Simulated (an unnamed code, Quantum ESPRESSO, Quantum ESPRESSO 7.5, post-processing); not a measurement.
## 2H-TiCl2, 1 layer in a field-effect set-up

How rigid are the bands of 2H-TiCl2, 1 layer under field-effect doping?

Method: plane-wave DFT, PBEsol, GBRV ultrasoft pseudopotentials (geometry by the unnamed code with PAW datasets; geometry under PBE), in Quantum ESPRESSO 7.5.

This is a report of a sequence of runs, with most program output left out.

## 1. Starting point

The cell holds 3 atoms: 2 Cl and 1 Ti. Cell: a = 3.377 Å, b = 3.377 Å, c = 25.319 Å, α = 90.0°, β = 90.0°, γ = 120.0°. It derives from TiCl2. Vacuum lies along c.

This sheet is a model structure: its symmetry is held, and its stability is not tested here.

This run has no spin polarisation, although Ti can carry a moment. A spin-polarised state was not tried and may lie lower.

## 2. Geometry from the unnamed code

A relaxation in the unnamed code fixes the structure of this slab for the runs on it.

File input.yaml:

```yaml
crystal:
  lattice:
    - [3.37656, 0.0, 0.0]
    - [-1.68828, 2.9241867374, 0.0]
    - [0.0, 0.0, 25.3185624531]
  atoms:
    - { symbol: Cl, position: [0.3333333333, 0.6666666667, 0.4344638453] }
    - { symbol: Ti, position: [0.0, 0.0, 0.5] }
    - { symbol: Cl, position: [0.3333333333, 0.6666666667, 0.5655361547] }
kpoints:
  mp_grid: { grid: [12, 12, 1] }
hamiltonian:
  xc: pbe
scf:
  occupations: { method: fermi_dirac, width: 0.05 }
  convergence: { dr2_threshold: 1.0e-08 }
efield:
  axis: 3
  dipole_correction: true
  ramp_position: 0.97
  ramp_width: 0.04
relax:
  f_tol: 0.01
  cell: { fix: [c, alpha, beta] }
output:
  write_potential: true
  write_density: true
  volumetric_format: npy
```

Started as:

```bash
> dft run input.yaml --threads 4 --pin off --max-ram 8192MiB --backend cpu --events-out ev --progress --plain --runs-dir out
```

The job ended after 6.5 s (4 threads of Arm Neoverse V2, shared host; peak memory 0.5 GiB; 25 s of CPU time).

Relaxation path:

```
step  energy less that of the first step (eV)  largest force component (eV/Å)  pressure (GPa)  volume (Å³)
   1                                   0.0000                          0.8830           -1.62       249.99
   2                                  -0.1293                          0.1971           -0.16       242.56
   3                                  -0.1456                          0.0073            0.00       235.43
  4*                                  -0.1454                          0.0071            0.00       235.43
```

Relaxation steps marked * repeat the geometry before them on a plane-wave basis chosen anew for their cell, so energy and pressure can jump there.

Forces are held to the 6 operations that the run works with; a distortion that breaks them can't arise in this run.

```
cell as run  before  after  change
      a (Å)   3.377  3.277  -3.0 %
      b (Å)   3.377  3.277  -3.0 %
```

The atoms that moved most (Å, along periodic axes as changes of fractional coordinates times the final cell, across vacuum about the mean position):

```
atom     dx     dy      dz  length
 Cl1  0.000  0.000   0.076   0.076
 Cl3  0.000  0.000  -0.076   0.076
```

Final coordinates:

```xyz
3
Lattice="3.2767 0.0000 0.0000 -1.6384 2.8377 0.0000 0.0000 0.0000 25.3186" Properties=species:S:1:pos:R:3
Cl    0.0000    1.8918   11.0760
Ti    0.0000    0.0000   12.6593
Cl    0.0000    1.8918   14.2426
```

Read from the output:

```
free energy                                                      : -4663.2418 eV
Fermi energy                                                     : -0.6384 eV
gap by band count                                                : 0.9355 eV
symmetry operations                                              : 6
dipole along the normal                                          : -3.20e-5 e·Å
vacuum level at the upper face over a Fermi level inside the gap : 3.847 eV
vacuum level at the lower face over a Fermi level inside the gap : 3.846 eV
```

## 3. Self-consistent run: neutral sheet, no gate

The neutral sheet is the reference for densities and bands.

Level of this step: plane-wave DFT, PBEsol, GBRV ultrasoft pseudopotentials (Quantum ESPRESSO 7.5).

File g0.in:

```
&control
  prefix = 'g0'
  outdir = './out'
  pseudo_dir = './pseudo'
  calculation = 'scf'
  tprnfor = .true.
  tefield = .true.
  dipfield = .true.
/
&system
  ibrav = 0
  nat = 3
  ntyp = 2
  ecutwfc = 40
  ecutrho = 200
  occupations = 'smearing'
  smearing = 'fd'
  degauss = 0.004
  edir = 3
  emaxpos = 0.217081
  eopreg = 0.01
  eamp = 0.0
  nbnd = 19
/
&electrons
  conv_thr = 1e-07
  mixing_beta = 0.4
  electron_maxstep = 120
  mixing_mode = 'local-TF'
/
ATOMIC_SPECIES
  Cl  35.4500  cl_pbesol_v1.4.uspp.F.UPF
  Ti  47.8670  ti_pbesol_v1.4.uspp.F.UPF
CELL_PARAMETERS angstrom
  3.27674852667764 0.00000000000000 0.00000000000000
  -1.63837426333882 2.83774746591607 0.00000000000000
  0.00000000000000 0.00000000000000 25.31856245310000
ATOMIC_POSITIONS crystal
  Cl  0.333333333333 0.666666666667 0.437464339022
  Ti  0.000000000000 -0.000000000000 0.499999983291
  Cl  0.333333333333 0.666666666667 0.562535677687
K_POINTS automatic
  12 12 1 0 0 0
```

Started as:

```bash
> OMP_NUM_THREADS=1 mpirun -n 4 pw.x -nk 4 -in g0.in > g0.out
```

Read from the output:

- free energy: -2529.3684 eV
- Fermi energy: -0.6642 eV
- dipole along the normal: -2.71e-4 e·Å
- valence top, on the run's zero: -1.077 eV
- conduction bottom, on the run's zero: -0.1369 eV
- gap by band count: 0.9402 eV

The run needed 21 iterations to bring the estimated error under 1e-07 Ry.

## 4. Density by pp.x

plot_num = 0 writes the valence density.

File g0.rho.in:

```
&inputpp
  prefix = 'g0'
  outdir = './out'
  filplot = 'g0.rho.dat'
  plot_num = 0
/
```

Started as:

```bash
> OMP_NUM_THREADS=1 mpirun -n 4 pp.x -in g0.rho.in > g0.rho.out
```

Read from the output:

* electrons by integration: 26.00 e

The valence density, planar mean oscillates, so the rows of the table below give means over windows of 0.5 Å about each position, cut where the curve ends. Its maxima inside the range that stand out by 2 % of the span (Å: e/Å³): 11.37: 0.539, 12.66: 1.19, 13.95: 0.539. Its minima: 11.84: 0.382, 13.48: 0.382.

Mean over planes. The valence density, planar mean by z; means over each step:

```
z (Å)  valence density, planar mean (e/Å³)
  8.0                               1.1e-4
  8.5                               5.4e-4
  9.0                              0.00286
  9.5                               0.0166
 10.0                               0.0925
 10.5                                0.339
 11.0                                0.503
 11.5                                0.495
 12.0                                0.488
 12.5                                 1.07
 13.0                                0.874
 13.5                                0.422
 14.0                                0.520
 14.5                                0.474
 15.0                                0.232
 15.5                               0.0497
 16.0                              0.00879
 16.5                              0.00157
 17.0                               2.9e-4
 17.5                               6.0e-5
```

Valence density in the ca plane at fractional y = 0.667, with atoms of Cl within 0.2 Å of it. It is the smooth field of the valence electrons, not physical close to the nuclei.

Values in e/Å³, 5 rows by 16 columns, each cell a mean:
```
0.0 0.0 0.0 0.0 0.0 0.0 0.0 0.1 0.3 0.3 0.1 0.0 0.0 0.0 0.0 0.0
0.0 0.0 0.0 0.0 0.0 0.0 0.1 0.4 0.3 0.3 0.4 0.1 0.0 0.0 0.0 0.0
0.0 0.0 0.0 0.0 0.0 0.0 0.6 1.4 0.5 0.5 1.4 0.6 0.0 0.0 0.0 0.0
0.0 0.0 0.0 0.0 0.0 0.0 0.8 1.1 0.5 0.6 1.1 0.7 0.0 0.0 0.0 0.0
0.0 0.0 0.0 0.0 0.0 0.0 0.3 0.8 0.3 0.3 0.8 0.2 0.0 0.0 0.0 0.0
```
Columns run along c (16.0 Å, from fractional 0.15 to 0.78 of the cell), rows up along a (3.3 Å). Atoms in or near the plane, at fractional coordinates: Cl at (0.44, 0.33), Cl at (0.56, 0.33).

## 5. Potential by pp.x

The neutral sheet's potential is written as the reference.

File g0.pot.in:

```
&inputpp
  prefix = 'g0'
  outdir = './out'
  filplot = 'g0.pot.dat'
  plot_num = 11
/
```

Started as:

```bash
> OMP_NUM_THREADS=1 mpirun -n 4 pp.x -in g0.pot.in > g0.pot.out
```

## 6. Bands along a path: neutral sheet, no gate

A bands run reads the converged density and follows the path given under K_POINTS.

g0.bands.in, as its differences from the input of step 3:

```diff
@@ -1,7 +1,6 @@
 &control
-  prefix = 'g0'
+  prefix = 'g0.bands'
   outdir = './out'
   pseudo_dir = './pseudo'
-  calculation = 'scf'
-  tprnfor = .true.
+  calculation = 'bands'
   tefield = .true.
@@ -41,3 +40,7 @@
   Cl  0.333333333333 0.666666666667 0.562535677687
-K_POINTS automatic
-  12 12 1 0 0 0
+K_POINTS crystal_b
+4
+  0.0000000000 0.0000000000 0.0000000000 14
+  0.5000000000 0.0000000000 0.0000000000 14
+  0.3333333333 0.3333333333 0.0000000000 14
+  0.0000000000 0.0000000000 0.0000000000 1
```

Started as:

```bash
> cp -r out/g0.save out/g0.bands.save
> cp out/g0.xml out/g0.bands.xml
> OMP_NUM_THREADS=1 mpirun -n 4 pw.x -nk 4 -in g0.bands.in > g0.bands.out
```

Read from the output:

| Property | Result |
| --- | --- |
| valence top, on the run's zero | -1.082 eV |
| conduction bottom, on the run's zero | -0.1467 eV |
| gap by band count | 0.9352 eV |

Band numbers count within the set of bands kept for display. The electronic bands at the labelled points (eV, zero at the highest filled level of the SCF mesh; v1 is the highest filled band, c1 the lowest empty one):

```
  point     v4     v3     v2     v1    c1    c2    c3    c4
      Γ  -4.09  -3.70  -3.70  -0.18  1.01  1.01  1.24  1.24
halfway  -4.52  -4.31  -4.16  -0.59  1.14  1.28  1.46  1.78
      M  -4.80  -4.53  -4.28  -0.89  1.81  1.83  1.96  2.12
halfway  -5.24  -5.10  -4.53  -0.47  1.52  1.91  1.99  2.22
      K  -5.92  -5.65  -4.55   0.00  1.23  1.78  2.09  2.44
halfway  -4.88  -4.48  -4.31  -0.55  1.01  1.49  1.55  1.96
      Γ  -4.09  -3.70  -3.70  -0.18  1.01  1.01  1.24  1.24
```

Along this path the valence top lies at K and the conduction bottom between K and Γ.

## 7. Self-consistent run: charge -0.0395 e against a gate

gate = .true. adds a charged plate at zgate that balances tot_charge; a barrier (block_1 to block_2, block_height) keeps the electrons off it, and dipfield leaves the far side free of field. Negative tot_charge adds electrons. The total energies that the log prints beside a gate are not used here.

g1.in, as its differences from the input of step 3:

```diff
@@ -1,3 +1,3 @@
 &control
-  prefix = 'g0'
+  prefix = 'g1'
   outdir = './out'
@@ -8,2 +8,3 @@
   dipfield = .true.
+  gate = .true.
 /
@@ -22,2 +23,8 @@
   eamp = 0.0
+  zgate = 0.229081
+  block = .true.
+  block_1 = 0.150088
+  block_2 = 0.308074
+  block_height = 2.0
+  tot_charge = -0.0395
   nbnd = 19
@@ -29,2 +36,3 @@
   mixing_mode = 'local-TF'
+  startingpot = 'file'
 /
```

Started as:

```bash
> cp -r out/g0.save out/g1.save
> OMP_NUM_THREADS=1 mpirun -n 4 pw.x -nk 4 -in g1.in > g1.out
```

This step gave:

| Property | Result |
| --- | --- |
| Fermi energy | 0.0674 eV |

The run needed 14 iterations to bring the estimated error under 1e-07 Ry.

## 8. Density by pp.x

File g1.rho.in:

```
&inputpp
  prefix = 'g1'
  outdir = './out'
  filplot = 'g1.rho.dat'
  plot_num = 0
/
```

Started as:

```bash
> OMP_NUM_THREADS=1 mpirun -n 4 pp.x -in g1.rho.in > g1.rho.out
```

This step gave:

* electrons by integration: 26.04 e

The density integrates to 26.039 electrons, as the 26.04 of the input ask.

## 9. Electrostatic potential

The potential should show the barrier, the kink at the plate, the step of the dipole correction and a flat far side.

File g1.pot.in:

```
&inputpp
  prefix = 'g1'
  outdir = './out'
  filplot = 'g1.pot.dat'
  plot_num = 11
/
```

Started as:

```bash
> OMP_NUM_THREADS=1 mpirun -n 4 pp.x -in g1.pot.in > g1.pot.out
```

Electrostatic potential energy of an electron, with the sawtooth; zero at the Fermi level. Table of potential energy, planar mean by z:

```
z (Å)  potential energy, planar mean (eV)
    0                                3.49
    1                                3.49
    2                                3.49
    3                                3.49
    4                                24.3
    5                                30.7
    6                                27.4
    7                                28.1
    8                                1.68
    9                                2.40
   10                                1.84
   11                               -16.2
   12                               -6.99
   13                               -12.8
   14                               -13.8
   15                              -0.181
   16                                3.37
   17                                3.49
   18                                3.49
   19                                3.49
   20                                3.49
   21                                3.49
   22                                3.49
   23                                3.49
   24                                3.49
   25                                3.49
```

## 10. Induced charge

The planar mean by z:

```
z (Å)  planar mean (e/Å³)
  5.5             -2.1e-7
  6.0             -4.7e-7
  6.5             -1.4e-6
  7.0             -4.6e-6
  7.5             -1.2e-5
  8.0              1.9e-5
  8.5              1.4e-4
  9.0              4.9e-4
  9.5             0.00134
 10.0             0.00266
 10.5             0.00228
 11.0             0.00112
 11.5             -1.2e-4
 12.0             -8.7e-4
 12.5             0.00131
 13.0              9.1e-5
 13.5             -6.4e-5
 14.0             -5.0e-5
 14.5              3.8e-5
 15.0             -3.0e-5
 15.5              1.4e-5
 16.0              2.1e-5
 16.5              1.3e-5
 17.0              6.7e-6
 17.5              2.9e-6
 18.0              1.3e-6
 18.5              5.7e-7
 19.0              2.8e-7
```

Running integral, electrons below z against z:

z (Å), running integral, electrons below z (e/Å²) and a bar from the least value:
```
      6.0    0.00000 
      6.5    0.00000 
      7.0    0.00000 
      7.5   -0.00001 
      8.0   -0.00001 
      8.5    0.00004 
      9.0    0.00020 #
      9.5    0.00068 #####
     10.0    0.00176 ############
     10.5    0.00310 ######################
     11.0    0.00382 ###########################
     11.5    0.00403 ############################
     12.0    0.00363 #########################
     12.5    0.00373 ##########################
     13.0    0.00427 ##############################
     13.5    0.00426 ##############################
     14.0    0.00422 ##############################
     14.5    0.00423 ##############################
     15.0    0.00422 ##############################
     15.5    0.00422 ##############################
     16.0    0.00423 ##############################
     16.5    0.00424 ##############################
     17.0    0.00424 ##############################
     17.5    0.00425 ##############################
     18.0    0.00425 ##############################
     18.5    0.00425 ##############################
     19.0    0.00425 ##############################
     19.5    0.00425 ##############################
     20.0    0.00425 ##############################
     20.5    0.00425 ##############################
     21.0    0.00425 ##############################
     21.5    0.00425 ##############################
     22.0    0.00425 ##############################
     22.5    0.00425 ##############################
     23.0    0.00425 ##############################
     23.5    0.00425 ##############################
     24.0    0.00425 ##############################
     24.5    0.00425 ##############################
     25.0    0.00425 ##############################
```

## 11. SCF with pw.x: charge 0.0395 e against a gate

g2.in, as its differences from the input of step 7:

```diff
@@ -1,3 +1,3 @@
 &control
-  prefix = 'g1'
+  prefix = 'g2'
   outdir = './out'
@@ -28,3 +28,3 @@
   block_height = 2.0
-  tot_charge = -0.0395
+  tot_charge = 0.0395
   nbnd = 19
```

Started as:

```bash
> cp -r out/g1.save out/g2.save
> OMP_NUM_THREADS=1 mpirun -n 4 pw.x -nk 4 -in g2.in > g2.out
```

Numbers from this step:

| Property | Result |
| --- | --- |
| Fermi energy | -1.463 eV |

## 12. Density by pp.x

File g2.rho.in:

```
&inputpp
  prefix = 'g2'
  outdir = './out'
  filplot = 'g2.rho.dat'
  plot_num = 0
/
```

Started as:

```bash
> OMP_NUM_THREADS=1 mpirun -n 4 pp.x -in g2.rho.in > g2.rho.out
```

Numbers from this step:

| Property | Result |
| --- | --- |
| electrons by integration | 25.96 e |

## 13. Potential by pp.x

The vacuum level is read from the electrostatic potential (plot_num = 11), averaged over planes.

File g2.pot.in:

```
&inputpp
  prefix = 'g2'
  outdir = './out'
  filplot = 'g2.pot.dat'
  plot_num = 11
/
```

Started as:

```bash
> OMP_NUM_THREADS=1 mpirun -n 4 pp.x -in g2.pot.in > g2.pot.out
```

## 14. Bands along a path: charge 0.0395 e against a gate

g2.bands.in, as its differences from the input of step 6:

```diff
@@ -1,3 +1,3 @@
 &control
-  prefix = 'g0.bands'
+  prefix = 'g2.bands'
   outdir = './out'
@@ -7,2 +7,3 @@
   dipfield = .true.
+  gate = .true.
 /
@@ -21,2 +22,8 @@
   eamp = 0.0
+  zgate = 0.229081
+  block = .true.
+  block_1 = 0.150088
+  block_2 = 0.308074
+  block_height = 2.0
+  tot_charge = 0.0395
   nbnd = 19
```

Started as:

```bash
> cp -r out/g2.save out/g2.bands.save
> cp out/g2.xml out/g2.bands.xml
> OMP_NUM_THREADS=1 mpirun -n 4 pw.x -nk 4 -in g2.bands.in > g2.bands.out
```

This step gave:

* valence top, on the run's zero: -1.423 eV
* conduction bottom, on the run's zero: -0.4640 eV
* gap by band count: 0.9588 eV

Band numbers count within the set of bands kept for display. The electronic bands at the labelled points (eV, zero at the Fermi level; # counts the bands kept):

```
  point     #4     #5     #6     #7    #8    #9   #10   #11
      Γ  -4.01  -3.59  -3.59  -0.11  1.07  1.07  1.30  1.30
halfway  -4.39  -4.24  -4.04  -0.53  1.21  1.32  1.53  1.84
      M  -4.71  -4.40  -4.16  -0.83  1.84  1.88  2.03  2.18
halfway  -5.16  -4.97  -4.40  -0.41  1.56  1.98  2.04  2.28
      K  -5.81  -5.53  -4.42   0.04  1.28  1.85  2.14  2.49
halfway  -4.77  -4.38  -4.18  -0.50  1.08  1.55  1.60  2.02
      Γ  -4.01  -3.59  -3.59  -0.11  1.07  1.07  1.30  1.30
```

An edge by band count lies at the Fermi level or within reach of the smearing, so that band is partly filled.

Along this path the valence top lies at K and the conduction bottom between K and Γ.

## 15. Induced charge

Table of planar mean by z:

```
z (Å)  planar mean (e/Å³)
    5             -1.3e-8
    6             -3.5e-7
    7             -5.1e-6
    8             -4.8e-5
    9             -4.1e-4
   10            -0.00256
   11            -0.00108
   12              7.9e-4
   13             -2.0e-4
   14              7.7e-5
   15              1.7e-5
   16             -3.2e-6
   17             -1.3e-6
   18             -2.7e-7
```

The running integral, electrons below z by z:

```
z (Å)  running integral, electrons below z (e/Å²)
    6                                     -2.1e-7
    7                                     -2.3e-6
    8                                     -2.5e-5
    9                                     -2.1e-4
   10                                    -0.00165
   11                                    -0.00373
   12                                    -0.00357
   13                                    -0.00426
   14                                    -0.00426
   15                                    -0.00425
   16                                    -0.00424
   17                                    -0.00425
   18                                    -0.00425
   19                                    -0.00425
   20                                    -0.00425
   21                                    -0.00425
   22                                    -0.00425
   23                                    -0.00425
   24                                    -0.00425
   25                                    -0.00425
```

## 16. Ground state: charge -0.0987 e against a gate

g3.in, as its differences from the input of step 11:

```diff
@@ -1,3 +1,3 @@
 &control
-  prefix = 'g2'
+  prefix = 'g3'
   outdir = './out'
@@ -28,3 +28,3 @@
   block_height = 2.0
-  tot_charge = 0.0395
+  tot_charge = -0.0987
   nbnd = 19
```

Started as:

```bash
> cp -r out/g2.save out/g3.save
> OMP_NUM_THREADS=1 mpirun -n 4 pw.x -nk 4 -in g3.in > g3.out
```

Numbers from this step:

| Property | Result |
| --- | --- |
| Fermi energy | 0.5327 eV |

(Part 1 of 2 ends here.)

[Logs are printed without paths, hosts, clocks, repeated set-up lines and the standing remarks that a program may print on its own settings, such as how far it seeks lower states.]

[Hosts, paths, dates, database ids (printed as entryN), source tags and the programs' standing remarks are cut or masked in the printed files.]

[Maps of the electrostatic potential energy from the unnamed code leave out the sawtooth potential of an applied field or a dipole correction, so their vacuum need not be flat; planar profiles and work functions include it.]
